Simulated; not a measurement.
# BeCl2 (model cell, started as fluorite): following an unstable mode, part 2 of 3

Aim: this structure of BeCl2 (model cell, started as fluorite) is to be tested for unstable modes, and one is followed downhill.

DFT PBEsol, scalar-relativistic, plane waves, PAW; PAW set soft_1.

So far, highest frequency on the path or at a solved wavevector (cm⁻¹): step 2 (the dispersion) 383. Also lowest frequency on the path (cm⁻¹): step 2 -334.

The structure was built from a prototype and need not be the compound's stable phase.

### Step 4. The mode frozen in, largest atomic shift 0.6 Å

The atoms are moved along the unstable eigenvector, the largest shift by 0.6 Å, with the cell fixed.

Contents of input.yaml:

```yaml
crystal:
  lattice:
    - [0.0, -2.960324773, -2.960324773]
    - [0.0, 2.960324773, -2.960324773]
    - [5.920649546, 0.0, 0.0]
  atoms:
    - { symbol: Be, position: [0.3566832692, 0.5, 0.5] }
    - { symbol: Be, position: [0.1433167308, 0.0, 0.0] }
    - { symbol: Cl, position: [0.0106552951, 0.5, 0.75] }
    - { symbol: Cl, position: [0.4893447049, 0.0, 0.25] }
    - { symbol: Cl, position: [0.0106552951, 0.5, 0.25] }
    - { symbol: Cl, position: [0.4893447049, 0.0, 0.75] }
kpoints:
  mp_grid: { grid: [6, 6, 4] }
hamiltonian:
  xc: pbesol
  pseudopotentials: { kind: paw, paw: { folder: soft_1 }, xc_functional: pbe }
scf:
  occupations: { method: gaussian, width: 0.02 }
output:
  forces: true
  stress: true
  eigenvalues: true
```

The run is started by

```console
$ dft run input.yaml --threads 4 --pin off --max-ram 10240MiB --backend cpu --events-out ev --progress --plain --runs-dir out
```

Numbers of over 12 decimals in the logs are rounded to 6 here.

What it wrote:

```text
[...]
Crystal: 6 atoms, lattice volume = 103.771 Å³
Basis set: ecut = 420 eV, 1963 PW (Γ), exchange–correlation on 60×60×80 points (8 copies of the dense FFT grid, shifted against one another)
Bands: 22, of which v1, the nominal top of the filled ones, is band 16 counted from 1 (15 counted from 0)
Symmetry: 8 space group operations
[...]
k-points: 48 of 144
[...]
k-point 0: bands = [... 12 lower, 3.6561, 4.3332, 4.4285, 4.6678, 6.7428, 7.2067, 7.9766, 9.4561, ... 1 higher]
  k-point 1: bands = [... 12 lower, 3.7689, 3.9096, 4.0361, 4.3083, 6.9506, 7.5037, 8.5872, 9.2537, ... 1 higher]
  k-point 2: bands = [... 12 lower, 3.7154, 3.7154, 4.0334, 4.0334, 7.3670, 7.3670, 9.5194, 9.5194, ... 1 higher]
  k-point 47: bands = [... 12 lower, 4.4932, 4.4932, 4.5911, 4.5911, 8.3545, 8.3545, 9.7942, 9.7942, ... 1 higher]
[key lines of the parts left out:]
SCF converged after 8 iterations
Free energy (F): -4427.261344 eV
Fermi energy:    5.839075 eV
P = ⅓ Tr σ = 5.0112 GPa (50.112 kbar)
```

The job ended after 1.1 s (4 threads of Intel Xeon Platinum 8488C (Sapphire Rapids), shared host; peak memory 0.54 GiB).

Numbers from this step:

```
pressure                         : 5.011 GPa
gap on the k-mesh                : 1.808 eV
energy from the undistorted cell : -158.7 meV/atom
```

The energy, extrapolated to zero smearing, is -158.67 meV/atom against the undistorted cell.

The run ends at a pressure of 5.01 GPa, with forces up to 0.91 eV/Å.

### Step 5. Energy along the mode, all amplitudes (two of the runs are shown above)

An imaginary frequency means negative curvature, so the energy should fall and then rise again as anharmonic terms take over.

Numbers from this step:

* depth at the lowest point sampled: 158.7 meV/atom
* largest atomic shift at that point: 0.6 Å

Energy from the parent against largest atomic shift:

| largest atomic shift (Å) | energy from the parent (meV/atom) |
| --- | --- |
| 0.000 | 0 |
| 0.040 | -1.03 |
| 0.080 | -4.09 |
| 0.140 | -12.4 |
| 0.220 | -29.7 |
| 0.320 | -59.6 |
| 0.450 | -106 |
| 0.600 | -159 |

Displacement at unit largest shift by atom:

| atom | x (Å) | y (Å) | z (Å) | size |
| --- | --- | --- | --- | --- |
| Be1 | 0.000 | 0.707 | 0.707 | 1.000 |
| Be2 | 0.000 | -0.707 | -0.707 | 1.000 |
| Cl3 | 0.000 | -0.053 | -0.053 | 0.075 |
| Cl4 | 0.000 | 0.053 | 0.053 | 0.075 |
| Cl5 | 0.000 | -0.053 | -0.053 | 0.075 |
| Cl6 | 0.000 | 0.053 | 0.053 | 0.075 |

The lowest of the steps tried is the last one, at 0.6 Å, 159 meV/atom below the parent; the bottom of the well need not coincide with a step.

### Step 6. Relaxing from the distorted cell

Starting from the lowest point found, all atoms and the cell are let go, so that strain and other modes of the same symmetry can join in.

Changes to input.yaml since step 4:

```diff
@@ -18,3 +18,3 @@
 scf:
-  occupations: { method: gaussian, width: 0.02 }
+  occupations: { method: fixed }
 output:
@@ -23 +23,6 @@
   eigenvalues: true
+relax:
+  adjacent_minimum: "off"
+  f_tol: 0.002
+  max_steps: 120
+  cell: { stress_tol: 0.03 }
```

What it wrote:

```text
[...]
Crystal: 6 atoms, lattice volume = 103.771 Å³
Basis set: ecut = 420 eV, 1963 PW (Γ), exchange–correlation on 60×60×80 points (8 copies of the dense FFT grid, shifted against one another)
Bands: 22, of which v1, the nominal top of the filled ones, is band 16 counted from 1 (15 counted from 0)
Symmetry: 8 space group operations
[...]
k-points: 48 of 144
[...]
SCF iter   1: F=—  HF=-4427.747833 eV  |F-HF|=—  |Δ(HF+E_count)|=         —  Δρ=3.29e-2  dr2=1.60e0  ethr=3.10e-3  ⟨swp⟩=6.0  Hψ=5581  notcnv=0  defer=184
[...]
SCF iter   8: F=-4427.261344 eV  HF=-4427.261344 eV  |F-HF|=6.35e-10  |Δ(HF+E_count)|=   4.59e-8  Δρ=1.46e-6  dr2=2.74e-9  ethr=3.13e-10  ⟨swp⟩=12.4  Hψ=6478  notcnv=0
SCF 1 converged in 8 iterations: F = -4427.261344 eV  dr2 = 2.74e-9
[...]
relax step   1: F+E_penalty+E_count = -4427.26134441 eV  Δ(F+E_penalty+E_count) = +0.000e0 eV  max|allowed force component| = 6.444e-1 eV/Å  Δτ_max = 0.0000 Å  P = +5.011 GPa  Ω = 103.771 Å³  (8 SCF iters, dr2 threshold 1.00e-7 eV, accepted)
Crystal: 6 atoms, lattice volume = 111.793 Å³
Basis set: ecut = 420 eV, 2197 PW (Γ), exchange–correlation on 60×60×80 points (8 copies of the dense FFT grid, shifted against one another)
[...]
iter 1 solved again at ethr=1.03e-4 eV; its pass at ethr=3.10e-3 eV (dr2=3.30e-2 eV) is discarded
[...]
SCF iter   6: F=-4427.751060 eV  HF=-4427.751060 eV  |F-HF|=1.91e-7  |Δ(HF+E_count)|=   3.39e-6  Δρ=7.28e-6  dr2=7.50e-8  ethr=1.87e-9  ⟨swp⟩=12.2  Hψ=7205  notcnv=0
SCF 2 converged in 6 iterations: F = -4427.751060 eV  dr2 = 7.50e-8
[...]
relax step   2: F+E_penalty+E_count = -4427.75106002 eV  Δ(F+E_penalty+E_count) = -4.897e-1 eV  max|allowed force component| = 7.751e-1 eV/Å  Δτ_max = 0.1365 Å  P = +1.252 GPa  Ω = 111.793 Å³  energy of the carried Pulay correction = -3.926e-4 eV  (6 SCF iters, dr2 threshold 6.00e-7 eV, accepted)
Crystal: 6 atoms, lattice volume = 117.873 Å³
Basis set: ecut = 420 eV, 2301 PW (Γ), exchange–correlation on 60×60×80 points (8 copies of the dense FFT grid, shifted against one another)
[...]
SCF iter   6: F=-4428.216155 eV  HF=-4428.216155 eV  |F-HF|=6.57e-8  |Δ(HF+E_count)|=   1.58e-6  Δρ=7.45e-6  dr2=6.87e-8  ethr=1.87e-9  ⟨swp⟩=12.5  Hψ=7134  notcnv=0
SCF 3 converged in 6 iterations: F = -4428.216155 eV  dr2 = 6.87e-8
[...]
relax step   3: F+E_penalty+E_count = -4428.21615545 eV  Δ(F+E_penalty+E_count) = -4.651e-1 eV  max|allowed force component| = 6.732e-1 eV/Å  Δτ_max = 0.1549 Å  P = +0.048 GPa  Ω = 117.873 Å³  energy of the carried Pulay correction = -6.714e-4 eV  (6 SCF iters, dr2 threshold 6.00e-7 eV, accepted)
[... from here on, the SCF cycles and remarks between the steps are left out ...]
relax step   4: F+E_penalty+E_count = -4428.61895073 eV  Δ(F+E_penalty+E_count) = -4.028e-1 eV  max|allowed force component| = 3.983e-1 eV/Å  Δτ_max = 0.1436 Å  P = +0.936 GPa  Ω = 121.691 Å³  energy of the carried Pulay correction = -8.388e-4 eV  (6 SCF iters, dr2 threshold 6.00e-7 eV, accepted)
relax step   5: F+E_penalty+E_count = -4428.89784584 eV  Δ(F+E_penalty+E_count) = -2.789e-1 eV  max|allowed force component| = 1.259e-1 eV/Å  Δτ_max = 0.1404 Å  P = +1.929 GPa  Ω = 125.669 Å³  energy of the carried Pulay correction = -1.007e-3 eV  (6 SCF iters, dr2 threshold 6.00e-7 eV, accepted)
relax step   6: F+E_penalty+E_count = -4429.08182112 eV  Δ(F+E_penalty+E_count) = -1.840e-1 eV  max|allowed force component| = 1.051e-1 eV/Å  Δτ_max = 0.1059 Å  P = +1.352 GPa  Ω = 130.975 Å³  energy of the carried Pulay correction = -1.223e-3 eV  (6 SCF iters, dr2 threshold 6.00e-7 eV, accepted)
relax step   7: F+E_penalty+E_count = -4429.23137002 eV  Δ(F+E_penalty+E_count) = -1.495e-1 eV  max|allowed force component| = 9.850e-2 eV/Å  Δτ_max = 0.1315 Å  P = +1.361 GPa  Ω = 138.390 Å³  energy of the carried Pulay correction = -1.510e-3 eV  (6 SCF iters, dr2 threshold 6.00e-7 eV, accepted)
relax step   8: F+E_penalty+E_count = -4429.40599094 eV  Δ(F+E_penalty+E_count) = -1.746e-1 eV  max|allowed force component| = 1.620e-1 eV/Å  Δτ_max = 0.1577 Å  P = +1.070 GPa  Ω = 150.057 Å³  energy of the carried Pulay correction = -1.927e-3 eV  (7 SCF iters, dr2 threshold 6.00e-7 eV, accepted)
relax step   9: F+E_penalty+E_count = -4429.60588538 eV  Δ(F+E_penalty+E_count) = -1.999e-1 eV  max|allowed force component| = 1.801e-1 eV/Å  Δτ_max = 0.1968 Å  P = +0.579 GPa  Ω = 163.053 Å³  energy of the carried Pulay correction = -2.351e-3 eV  (7 SCF iters, dr2 threshold 6.00e-7 eV, accepted)
relax step  10: F+E_penalty+E_count = -4429.73084749 eV  Δ(F+E_penalty+E_count) = -1.250e-1 eV  max|allowed force component| = 3.476e-1 eV/Å  Δτ_max = 0.1948 Å  P = -0.391 GPa  Ω = 176.978 Å³  energy of the carried Pulay correction = -2.762e-3 eV  (6 SCF iters, dr2 threshold 6.00e-7 eV, accepted)
relax step  11: F+E_penalty+E_count = -4429.75327640 eV  Δ(F+E_penalty+E_count) = -2.243e-2 eV  max|allowed force component| = 1.961e-1 eV/Å  Δτ_max = 0.1929 Å  P = +0.553 GPa  Ω = 186.714 Å³  energy of the carried Pulay correction = -3.028e-3 eV  (7 SCF iters, dr2 threshold 6.00e-7 eV, accepted)
relax step  12: F+E_penalty+E_count = -4429.79641498 eV  Δ(F+E_penalty+E_count) = -4.314e-2 eV  max|allowed force component| = 9.582e-2 eV/Å  Δτ_max = 0.0802 Å  P = -0.013 GPa  Ω = 194.188 Å³  energy of the carried Pulay correction = -3.221e-3 eV  (6 SCF iters, dr2 threshold 6.00e-7 eV, accepted)
relax step  13: F+E_penalty+E_count = -4429.83496081 eV  Δ(F+E_penalty+E_count) = -3.855e-2 eV  max|allowed force component| = 1.352e-2 eV/Å  Δτ_max = 0.0224 Å  P = +0.039 GPa  Ω = 194.333 Å³  energy of the carried Pulay correction = -3.224e-3 eV  (6 SCF iters, dr2 threshold 6.00e-7 eV, accepted)
relax step  14: F+E_penalty+E_count = -4429.85802202 eV  Δ(F+E_penalty+E_count) = -2.306e-2 eV  max|allowed force component| = 1.014e-2 eV/Å  Δτ_max = 0.0051 Å  P = +0.098 GPa  Ω = 197.161 Å³  energy of the carried Pulay correction = -3.295e-3 eV  (6 SCF iters, dr2 threshold 3.06e-7 eV, accepted)
relax step  15: F+E_penalty+E_count = -4429.87265094 eV  Δ(F+E_penalty+E_count) = -1.463e-2 eV  max|allowed force component| = 6.022e-3 eV/Å  Δτ_max = 0.0070 Å  P = +0.074 GPa  Ω = 200.657 Å³  energy of the carried Pulay correction = -3.380e-3 eV  (6 SCF iters, dr2 threshold 2.58e-7 eV, accepted)
relax step  16: F+E_penalty+E_count = -4429.87895679 eV  Δ(F+E_penalty+E_count) = -6.306e-3 eV  max|allowed force component| = 4.009e-3 eV/Å  Δτ_max = 0.0038 Å  P = +0.029 GPa  Ω = 204.065 Å³  energy of the carried Pulay correction = -3.462e-3 eV  (6 SCF iters, dr2 threshold 1.07e-7 eV, accepted)
relax step  17: F+E_penalty+E_count = -4429.87917217 eV  Δ(F+E_penalty+E_count) = -2.154e-4 eV  max|allowed force component| = 3.650e-3 eV/Å  Δτ_max = 0.0012 Å  P = +0.016 GPa  Ω = 204.749 Å³  energy of the carried Pulay correction = -3.478e-3 eV  (6 SCF iters, dr2 threshold 9.82e-9 eV, accepted)
relax step  18: F+E_penalty+E_count = -4429.87901982 eV  Δ(F+E_penalty+E_count) = +1.523e-4 eV  max|allowed force component| = 4.940e-2 eV/Å  Δτ_max = 0.0030 Å  P = -0.078 GPa  Ω = 204.456 Å³  energy of the carried Pulay correction = -3.471e-3 eV  (5 SCF iters, dr2 threshold 1.25e-8 eV, rejected (line search))
relax step  19: F+E_penalty+E_count = -4429.87923864 eV  Δ(F+E_penalty+E_count) = -6.647e-5 eV  max|allowed force component| = 1.616e-3 eV/Å  Δτ_max = 0.0013 Å  P = +0.004 GPa  Ω = 204.825 Å³  energy of the carried Pulay correction = -3.480e-3 eV  (7 SCF iters, accepted)
relax step  20: F+E_penalty+E_count = -4429.87917915 eV  Δ(F+E_penalty+E_count) = +5.949e-5 eV  max|allowed force component| = 4.011e-3 eV/Å  Δτ_max = 0.0091 Å  P = -0.007 GPa  Ω = 204.989 Å³  energy of the carried Pulay correction = -3.484e-3 eV  (8 SCF iters, rejected (line search))
relax step  21: F+E_penalty+E_count = -4429.87927147 eV  Δ(F+E_penalty+E_count) = -3.283e-5 eV  max|allowed force component| = 6.908e-4 eV/Å  Δτ_max = 0.0014 Å  P = +0.000 GPa  Ω = 204.905 Å³  energy of the carried Pulay correction = -3.482e-3 eV  (8 SCF iters, accepted)
relax step  22: F+E_penalty+E_count = -4429.94229288 eV  Δ(F+E_penalty+E_count) = -6.302e-2 eV  max|allowed force component| = 1.377e-2 eV/Å  Δτ_max = 0.0000 Å  P = +0.301 GPa  Ω = 204.905 Å³  stress off target by 3.92e-1 GPa  SCF on the basis re-selected at this cell (its energy is not comparable with the rows above)  (8 SCF iters)
relax step  23: F+E_penalty+E_count = -4429.95138268 eV  Δ(F+E_penalty+E_count) = -9.090e-3 eV  max|allowed force component| = 1.160e-2 eV/Å  Δτ_max = 0.0037 Å  P = +0.247 GPa  Ω = 209.303 Å³  energy of the carried Pulay correction = -1.080e-4 eV  (5 SCF iters, dr2 threshold 3.85e-7 eV, accepted)
relax step  24: F+E_penalty+E_count = -4429.96210854 eV  Δ(F+E_penalty+E_count) = -1.073e-2 eV  max|allowed force component| = 1.883e-3 eV/Å  Δτ_max = 0.0082 Å  P = +0.185 GPa  Ω = 216.274 Å³  energy of the carried Pulay correction = -3.072e-4 eV  (6 SCF iters, dr2 threshold 2.54e-7 eV, accepted)
relax step  25: F+E_penalty+E_count = -4429.97243833 eV  Δ(F+E_penalty+E_count) = -1.033e-2 eV  max|allowed force component| = 2.336e-3 eV/Å  Δτ_max = 0.0099 Å  P = +0.107 GPa  Ω = 226.754 Å³  energy of the carried Pulay correction = -6.873e-4 eV  (6 SCF iters, dr2 threshold 1.34e-7 eV, accepted)
relax step  26: F+E_penalty+E_count = -4429.97778825 eV  Δ(F+E_penalty+E_count) = -5.350e-3 eV  max|allowed force component| = 2.761e-3 eV/Å  Δτ_max = 0.0059 Å  P = +0.045 GPa  Ω = 237.211 Å³  energy of the carried Pulay correction = -1.172e-3 eV  (6 SCF iters, dr2 threshold 4.41e-8 eV, accepted)
relax step  27: F+E_penalty+E_count = -4429.97896524 eV  Δ(F+E_penalty+E_count) = -1.177e-3 eV  max|allowed force component| = 1.860e-3 eV/Å  Δτ_max = 0.0040 Å  P = +0.024 GPa  Ω = 242.297 Å³  energy of the carried Pulay correction = -1.410e-3 eV  (7 SCF iters, dr2 threshold 9.49e-9 eV, accepted)
relax step  28: F+E_penalty+E_count = -4429.97949698 eV  Δ(F+E_penalty+E_count) = -5.317e-4 eV  max|allowed force component| = 4.493e-4 eV/Å  Δτ_max = 0.0049 Å  P = +0.003 GPa  Ω = 249.633 Å³  energy of the carried Pulay correction = -1.740e-3 eV  (7 SCF iters, dr2 threshold 3.36e-9 eV, accepted)
relax step  29: F+E_penalty+E_count = -4429.97946606 eV  Δ(F+E_penalty+E_count) = +3.092e-5 eV  max|allowed force component| = 4.035e-4 eV/Å  Δτ_max = 0.0004 Å  P = -0.000 GPa  Ω = 251.047 Å³  energy of the carried Pulay correction = -1.802e-3 eV  (7 SCF iters, accepted)
Basis set: ecut = 420 eV, 4885 PW (Γ), exchange–correlation on 80×80×100 points (8 copies of the dense FFT grid, shifted against one another)
[...]
SCF iter   6: F=-4429.981629 eV  HF=-4429.981629 eV  |F-HF|=5.09e-11  |Δ(HF+E_count)|=   1.12e-9  Δρ=3.76e-8  dr2=2.57e-12  ethr=1.00e-12  ⟨swp⟩=6.9  Hψ=5171  notcnv=0
SCF 30 converged in 6 iterations: F = -4429.981629 eV  dr2 = 2.57e-12
relax step  30: F+E_penalty+E_count = -4429.98162914 eV  Δ(F+E_penalty+E_count) = -2.163e-3 eV  max|allowed force component| = 4.037e-4 eV/Å  Δτ_max = 0.0000 Å  P = +0.003 GPa  Ω = 251.047 Å³  stress off target by 7.81e-3 GPa  SCF on the basis re-selected at this cell (its energy is not comparable with the rows above)  (6 SCF iters)
[...]
SCF converged after 6 iterations
Free energy (F): -4429.981629 eV
[...]
Internal energy: -4429.981629 eV  (E = F + TS)
E sigma→0 (E₀):  -4429.981629 eV
Fermi energy:    -3.500603 eV
[...]
--- Forces (eV/Å), atoms counted from 1 ---
  atom   1  Be     0.00000000     0.00040367     0.00040367
  atom   2  Be     0.00000000    -0.00040367    -0.00040367
  atom   3  Cl    -0.00021608    -0.00019807    -0.00019807
  atom   4  Cl    -0.00021608     0.00019807     0.00019807
  atom   5  Cl     0.00021608    -0.00019807    -0.00019807
  atom   6  Cl     0.00021608     0.00019807     0.00019807
  max |Σ_I F_I| component: 1.08e-19 eV/Å
--- Stress (GPa, compression-positive) ---
       -0.004922       0.000000       0.000000
        0.000000       0.007620       0.000188
        0.000000       0.000188       0.007620
  P = ⅓ Tr σ = 0.0034 GPa (0.034 kbar)
--- Band table (eV; the first three rows and the last of 48) ---
  k-point 0: bands = [... 12 lower, -4.0220, -4.0210, -3.5553, -3.5546, 1.8668, 2.9336, 2.9367, 3.8889, ... 2 higher]
  k-point 1: bands = [... 12 lower, -3.9181, -3.9179, -3.6173, -3.6167, 2.1807, 3.1378, 3.1406, 3.8474, ... 2 higher]
  k-point 2: bands = [... 12 lower, -3.7635, -3.7635, -3.7629, -3.7629, 2.9641, 2.9641, 3.5723, 3.5723, ... 2 higher]
  k-point 47: bands = [... 12 lower, -3.7169, -3.7169, -3.7168, -3.7168, 3.2457, 3.2457, 3.2472, 3.2472, ... 2 higher]
--- Relaxed structure (28 steps of the walk, 26 accepted, 2 SCFs on fresh bases) ---
  F+E_penalty+E_count = -4429.98162914 eV   max|allowed force component| = 4.037e-4 eV/Å   (the final SCF, on the basis selected at the relaxed cell)
  cell:  # Å, volume = 251.0466 Å³
    - [0, -4.158174, -4.158174]
    - [0, 4.164020, -4.164020]
    - [7.249515, 0, 0]
  atoms:
    - { symbol: Be, position: [0.000124546, 0.500000, 0.5] }
    - { symbol: Be, position: [0.499875, 0.0, -2.380588165674138e-19] }
    - { symbol: Cl, position: [4.026556913505619e-5, 0.500000, 0.748139] }
    - { symbol: Cl, position: [0.499960, 0.0, 0.248139] }
    - { symbol: Cl, position: [4.026556913505619e-5, 0.500000, 0.251861] }
    - { symbol: Cl, position: [0.499960, 0.0, 0.751861] }
```

The job ended after 46 s (4 threads; peak memory 0.78 GiB).

Step by step (22 of 30):

| step | energy less that of the first step (eV) | largest force component (eV/Å) | pressure (GPa) | volume (Å³) |
| --- | --- | --- | --- | --- |
| 1 | 0.0000 | 0.6444 | 5.01 | 103.77 |
| 2 | -0.4897 | 0.7751 | 1.25 | 111.79 |
| 4 | -1.3576 | 0.3983 | 0.94 | 121.69 |
| 5 | -1.6365 | 0.1259 | 1.93 | 125.67 |
| 7 | -1.9700 | 0.0985 | 1.36 | 138.39 |
| 8 | -2.1446 | 0.1620 | 1.07 | 150.06 |
| 9 | -2.3445 | 0.1801 | 0.58 | 163.05 |
| 11 | -2.4919 | 0.1961 | 0.55 | 186.71 |
| 12 | -2.5351 | 0.0958 | -0.01 | 194.19 |
| 13 | -2.5736 | 0.0135 | 0.04 | 194.33 |
| 15 | -2.6113 | 0.0060 | 0.07 | 200.66 |
| 16 | -2.6176 | 0.0040 | 0.03 | 204.06 |
| 18 | -2.6177 | 0.0494 | -0.08 | 204.46 |
| 19 | -2.6179 | 0.0016 | 0.00 | 204.83 |
| 20 | -2.6178 | 0.0040 | -0.01 | 204.99 |
| 22* | -2.6809 | 0.0138 | 0.30 | 204.91 |
| 23 | -2.6900 | 0.0116 | 0.25 | 209.30 |
| 24 | -2.7008 | 0.0019 | 0.18 | 216.27 |
| 26 | -2.7164 | 0.0028 | 0.04 | 237.21 |
| 27 | -2.7176 | 0.0019 | 0.02 | 242.30 |
| 29 | -2.7181 | 0.0004 | 0.00 | 251.05 |
| 30* | -2.7203 | 0.0004 | 0.00 | 251.05 |

Relaxation steps marked * repeat the geometry before them on a plane-wave basis chosen anew for their cell, so energy and pressure can jump there. Other such steps can lie between the rows shown. Relaxation steps 18, 20 were tried and not accepted.

The run keeps the 8 symmetry operations that it works with, so distortions that break them were not tested.

| cell as run | before | after | change |
| --- | --- | --- | --- |
| a (Å) | 4.187 | 5.881 | +40.5 % |
| b (Å) | 4.187 | 5.889 | +40.7 % |
| c (Å) | 5.921 | 7.250 | +22.4 % |
| volume (Å³/atom) | 17.30 | 41.84 | +141.9 % |

The atoms that moved most (Å, as changes of fractional coordinates times the final cell):

| atom | dx | dy | dz | length |
| --- | --- | --- | --- | --- |
| Be1 | 0.000 | 1.483 | 1.483 | 2.097 |
| Be2 | 0.000 | -1.483 | -1.483 | 2.097 |
| Cl3 | -0.013 | 0.044 | 0.044 | 0.064 |
| Cl6 | 0.013 | -0.044 | -0.044 | 0.064 |
| Cl4 | -0.013 | -0.044 | -0.044 | 0.064 |
| Cl5 | 0.013 | 0.044 | 0.044 | 0.064 |

The relaxed structure:

```xyz
6
Lattice="0.0000 -4.1582 -4.1582 0.0000 4.1640 -4.1640 7.2495 0.0000 0.0000" Properties=species:S:1:pos:R:3 pbc="T T T"
Be    3.6248    2.0815   -2.0825
Be    0.0000   -2.0786   -2.0786
Cl    5.4236    2.0818   -2.0822
Cl    1.7989   -2.0789   -2.0789
Cl    1.8259    2.0818   -2.0822
Cl    5.4506   -2.0789   -2.0789
```

This step gave:

* pressure: 0.003439 GPa
* gap on the k-mesh: 5.367 eV
* volume per atom: 41.84 Å³

The distorted start has space group Pmmn; the relaxation ends in I4/mmm.

(Part 2 of 3 ends here.)

[Logs are printed without paths, hosts, clocks, repeated set-up lines and the standing remarks that a program may print on its own settings, such as how far it seeks lower states.]

[Hosts, paths, dates, database ids (printed as entryN), source tags and the programs' standing remarks are cut or masked in the printed files.]
